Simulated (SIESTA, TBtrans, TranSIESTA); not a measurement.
# Green-function transport: 7 atomic layers of GaP(001), P-terminated, between Al(100) leads (partly relaxed at zero bias, lead layers held)

Aim: how much does the transmission of 7 atomic layers of GaP(001), P-terminated, between Al(100) leads (partly relaxed at zero bias, lead layers held) hang on the level of theory, and what does each level cost? The current runs along the third cell vector; the first and last atoms are layers of the leads.

Program: SIESTA 5.4.2, TranSIESTA 5.4.2 and TBtrans 5.4.2. Level of theory: PBE, numerical atomic orbitals (DZP), PseudoDojo norm-conserving files converted to PSML; periodic bulk run, in the first sound run; inputs show where later runs differ. Results are calculated unless marked as measured.

**1. The starting structure**

The cell holds 33 atoms: 26 Al, 4 P and 3 Ga. Its edges and angles: a = 4.040 Å, b = 4.040 Å, c = 34.671 Å, α = 90.0°, β = 90.0°, γ = 90.0°. Regions: left electrode layer, 8 atoms (8 Al); scattering region, 17 atoms (10 Al, 4 P and 3 Ga); right electrode layer, 8 atoms (8 Al). The structure's axis is c.

**2. Relaxation with the leads held**

The cell was put together by a script, and a conductance hangs on how the channel binds, so the channel relaxes first, in a cell of fixed length. The input lists the atoms that are held; the electrode layers are among them, since they must match the electrode run.

Input file RELAX.fdf:

```
SystemLabel RELAX
NumberOfAtoms 33
NumberOfSpecies 3
%block ChemicalSpeciesLabel
  1 13 Al
  2 15 P
  3 31 Ga
%endblock ChemicalSpeciesLabel
LatticeConstant 1.0 Ang
%block LatticeVectors
  4.040000 0.000000 0.000000
  0.000000 4.040000 0.000000
  0.000000 0.000000 34.671035
%endblock LatticeVectors
AtomicCoordinatesFormat Ang
%block AtomicCoordinatesAndAtomicSpecies
  0.000000 0.000000 1.010000 1
  2.020000 2.020000 1.010000 1
  2.020000 0.000000 3.030000 1
  0.000000 2.020000 3.030000 1
  0.000000 0.000000 5.050000 1
  2.020000 2.020000 5.050000 1
  2.020000 0.000000 7.070000 1
  0.000000 2.020000 7.070000 1
  0.000000 0.000000 9.090000 1
  2.020000 2.020000 9.090000 1
  2.020000 0.000000 11.110000 1
  0.000000 2.020000 11.110000 1
  0.000000 0.000000 12.330328 2
  2.020000 0.000000 13.662058 3
  2.020000 2.020000 14.993788 2
  0.000000 2.020000 16.325517 3
  0.000000 0.000000 17.657247 2
  2.020000 0.000000 18.988977 3
  2.020000 2.020000 20.320707 2
  2.020000 0.000000 21.541035 1
  0.000000 2.020000 21.541035 1
  0.000000 0.000000 23.561035 1
  2.020000 2.020000 23.561035 1
  2.020000 0.000000 25.581035 1
  0.000000 2.020000 25.581035 1
  0.000000 0.000000 27.601035 1
  2.020000 2.020000 27.601035 1
  2.020000 0.000000 29.621035 1
  0.000000 2.020000 29.621035 1
  0.000000 0.000000 31.641035 1
  2.020000 2.020000 31.641035 1
  2.020000 0.000000 33.661035 1
  0.000000 2.020000 33.661035 1
%endblock AtomicCoordinatesAndAtomicSpecies
XC.Functional GGA
XC.Authors PBE
PAO.BasisSize DZP
PAO.EnergyShift 0.01 Ry
PAO.SplitNorm 0.15
Mesh.Cutoff 250 Ry
ElectronicTemperature 800 K
Spin non-polarized
MaxSCFIterations 70
SCF.MustConverge true
SCF.DM.Tolerance 0.001
SCF.H.Tolerance 0.01 eV
SCF.Mixer.Method Pulay
SCF.Mixer.Weight 0.05
SCF.Mixer.History 10
WriteMullikenPop 1
%block kgrid.MonkhorstPack
  4 0 0 0.0
  0 4 0 0.0
  0 0 1 0.0
%endblock kgrid.MonkhorstPack
Diag.ParallelOverK true
MD.TypeOfRun Broyden
MD.Steps 16
MD.MaxForceTol 0.08 eV/Ang
MD.MaxDispl 0.15 Ang
Geometry.Must.Converge false
WriteForces true
WriteMDXmol true
%block Geometry.Constraints
  atom [1 -- 8]
  atom [26 -- 33]
%endblock Geometry.Constraints
```

Run with:

```
> OMP_NUM_THREADS=1 mpirun -n 4 siesta RELAX.fdf > relax.out
```

Output:

```text
[set-up: chosen lines alone; mixer, timer, moment and ruler lines and repeats of a warning are left out throughout]
                           *  WELCOME TO SIESTA  *
reinit: Reading from file RELAX.fdf
reinit: System Label: RELAX
Semicore shell(s) with 10 electrons included in the valence for Ga
%block PAO.Basis                 # Define Basis set
# WARNING: This information might be incomplete!
Al                    2                    # Species label, number of l-shells
 n=3   0   2                         # n, l, Nzeta
   6.130      4.449
   1.000      1.000
 n=3   1   2 P   1                   # n, l, Nzeta, Polarization, NzetaPol
   7.969      5.883
   1.000      1.000
P                     2                    # Species label, number of l-shells
 n=3   0   2                         # n, l, Nzeta
   4.859      3.414
[... further lines left out ...]
   scf:   66   203925.164369    21083.046217    21083.022635**********-51.851222930.299155
   scf:   67   959624.819637   275044.008853   275043.979001******************************
   scf:   68   273228.710270   272527.921028   272527.898491**********-82.648526**********
   scf:   69   277310.019879   274807.203056   274807.174146876.818295********************
   scf:   70   298535.536479   271168.417219   271168.388507******************************
SCF_NOT_CONV: SCF did not converge in maximum number of steps (required).
[...]
Stopping Program from Node:    0
```

Elapsed: 19 min, on 4 MPI ranks of Arm Neoverse V1, shared host; peak memory 1.8 GiB.

The run stopped without converging, so none of its numbers is a property of the system.

One of the self-consistent cycles on the way hit its cap; the geometry one move past that of the least force is carried on.

**3. The electrode**

This step: PBE, numerical atomic orbitals (DZP), PseudoDojo norm-conserving files converted to PSML; periodic bulk run (SIESTA 5.4.2).

System of this step: principal layer of the lead. The structure is cubic, space group Fm-3m (No. 225). The conventional cell has a = 4.040 Å, b = 4.040 Å, c = 4.040 Å, α = 90.00°, β = 90.00°, γ = 90.00°. Nearest to Al lie 12 Al at 2.86 Å.

The half-infinite leads enter through self-energies, which come from the Hamiltonian of one bulk principal layer. This run also gives the lead's Fermi level, to which the junction is matched.

Input file ELEC.fdf:

```
SystemLabel ELEC
NumberOfAtoms 8
NumberOfSpecies 3
%block ChemicalSpeciesLabel
  1 13 Al
  2 15 P
  3 31 Ga
%endblock ChemicalSpeciesLabel
LatticeConstant 1.0 Ang
%block LatticeVectors
  4.040000 0.000000 0.000000
  0.000000 4.040000 0.000000
  0.000000 0.000000 8.080000
%endblock LatticeVectors
AtomicCoordinatesFormat Ang
%block AtomicCoordinatesAndAtomicSpecies
  0.000000 0.000000 1.010000 1
  2.020000 2.020000 1.010000 1
  2.020000 0.000000 3.030000 1
  0.000000 2.020000 3.030000 1
  0.000000 0.000000 5.050000 1
  2.020000 2.020000 5.050000 1
  2.020000 0.000000 7.070000 1
  0.000000 2.020000 7.070000 1
%endblock AtomicCoordinatesAndAtomicSpecies
XC.Functional GGA
XC.Authors PBE
PAO.BasisSize DZP
PAO.EnergyShift 0.01 Ry
PAO.SplitNorm 0.15
Mesh.Cutoff 250 Ry
ElectronicTemperature 300 K
Spin non-polarized
MaxSCFIterations 200
SCF.MustConverge true
SCF.DM.Tolerance 0.0001
SCF.H.Tolerance 0.001 eV
SCF.Mixer.Method Pulay
SCF.Mixer.Weight 0.05
SCF.Mixer.History 10
WriteMullikenPop 1
%block kgrid.MonkhorstPack
  6 0 0 0.0
  0 6 0 0.0
  0 0 12 0.0
%endblock kgrid.MonkhorstPack
Diag.ParallelOverK true
TS.HS.Save true
TS.DE.Save true
```

Run with:

```
> OMP_NUM_THREADS=1 mpirun -n 4 siesta ELEC.fdf > dzp.lead.out
```

Output:

```text
[set-up: chosen lines alone; mixer, timer, moment and ruler lines and repeats of a warning are left out throughout]
                           *  WELCOME TO SIESTA  *
reinit: Reading from file ELEC.fdf
reinit: System Label: ELEC
Semicore shell(s) with 10 electrons included in the valence for Ga
%block PAO.Basis                 # Define Basis set
# WARNING: This information might be incomplete!
Al                    2                    # Species label, number of l-shells
 n=3   0   2                         # n, l, Nzeta
   6.130      4.449
   1.000      1.000
 n=3   1   2 P   1                   # n, l, Nzeta, Polarization, NzetaPol
   7.969      5.883
   1.000      1.000
P                     2                    # Species label, number of l-shells
 n=3   0   2                         # n, l, Nzeta
   4.859      3.414
   1.000      1.000
 n=3   1   2 P   1                   # n, l, Nzeta, Polarization, NzetaPol
   6.081      4.321
   1.000      1.000
Ga                    4                    # Species label, number of l-shells
 n=4   0   2                         # n, l, Nzeta
   5.761      4.135
   1.000      1.000
 n=4   1   2                         # n, l, Nzeta
   7.969      5.866
   1.000      1.000
 n=3   2   1                         # n, l, Nzeta
   3.094
   1.000
 n=4   2   1                         # n, l, Nzeta
   7.969
   1.000
%endblock PAO.Basis
siesta: System type = bulk
initatomlists: Number of atoms, orbitals, and projectors:      8   104   144
redata: Spin configuration                          = none
redata: Mesh Cutoff                                 =   250.0000 Ry
redata: Max. number of SCF Iter                     =      200
Total number of electrons:    24.000000
siesta: k-grid: Number of k-points = 240
Attempting to read DM from file... Failed...
InitMesh: MESH = 40 x 40 x 80 = 128000
InitMesh: Mesh cutoff (required, used) =   250.000   270.931 Ry
[...]
iscf     Eharris(eV)        E_KS(eV)     FreeEng(eV)     dDmax    Ef(eV) dHmax(eV)
   scf:    1     -481.147453     -503.927967     -503.934784  1.649032 -4.636095  0.067310
   scf:    2     -503.929776     -503.928872     -503.935675  0.001825 -4.638046  0.063763
   scf:    3     -503.944680     -503.936961     -503.943513  0.031350 -4.674438  0.000718
   scf:    4     -503.936961     -503.936961     -503.943513  0.000088 -4.674454  0.000393
SCF Convergence by DM+H criterion
max |DM_out - DM_in|         :     0.0000877021
max |H_out - H_in|      (eV) :     0.0003925627
SCF cycle converged after 4 iterations
[...]
siesta: E_KS(eV) =             -503.9370
[...]
Max    0.000000    constrained
[...]
siesta: Final energy (eV):
siesta:  Band Struct. =    -218.886643
siesta:       Kinetic =     184.733382
siesta:       Hartree =       0.758934
siesta:         Edftu =       0.000000
siesta:       Eso     =       0.000000
siesta:    Ext. field =       0.000000
siesta:         Exch. =    -201.165648
siesta:         Corr. =     -34.619771
siesta:     Bulk bias =       0.000000
siesta:   Exch.-corr. =    -235.785420
siesta:  Ion-electron =    -168.999287
siesta:       Ion-ion =    -284.644571
siesta:       Ekinion =       0.000000
siesta: D3 dispersion =       0.000000
siesta:         Total =    -503.936961
siesta:         Fermi =      -4.674454
[...]
WARNING: BASIS_ENTHALPY and BASIS_HARRIS_ENTHALPY files are deprecated. They will be removed in future releases.
[...]
Mulliken Atomic Populations:
Atom #   charge [q] valence [e]  Species
     1     0.000000    3.000000  Al
     2     0.000000    3.000000  Al
     3     0.000000    3.000000  Al
     4    -0.000000    3.000000  Al
     5     0.000000    3.000000  Al
     6    -0.000000    3.000000  Al
     7    -0.000000    3.000000  Al
     8    -0.000000    3.000000  Al
--------------------
 Total     0.000000
[...]
Job completed
Job completed
```

It took 16 s on 4 MPI ranks; peak memory 0.9 GiB.

This step gave:

| Quantity | Value |
| --- | --- |
| free energy | -503.9435 eV |
| Fermi energy | -4.674 eV |
| orbitals | 104 |
| largest coupling past the next principal layer | 0 eV |

SIESTA lists orbital radii in bohr. The longest on the lead's atoms, 7.97 bohr, is 4.22 Å, so two such orbitals overlap up to 8.43 Å; the nearest atoms of layers two apart are 10.30 Å apart. The projectors of the pseudopotentials let the Hamiltonian reach a little farther than the overlap.

A principal layer may touch only the next one. The stored Hamiltonian has no element past the next layer.

(Continued in part 2 of 4.)

[Logs are printed without paths, hosts, clocks, repeated set-up lines and the standing remarks that a program may print on its own settings, such as how far it seeks lower states.]

[Hosts, paths, dates, database ids (printed as entryN), source tags and the programs' standing remarks are cut or masked in the printed files.]

[The hand estimate by Mott's formula is printed only where it lies within 25 % of the full integral.]
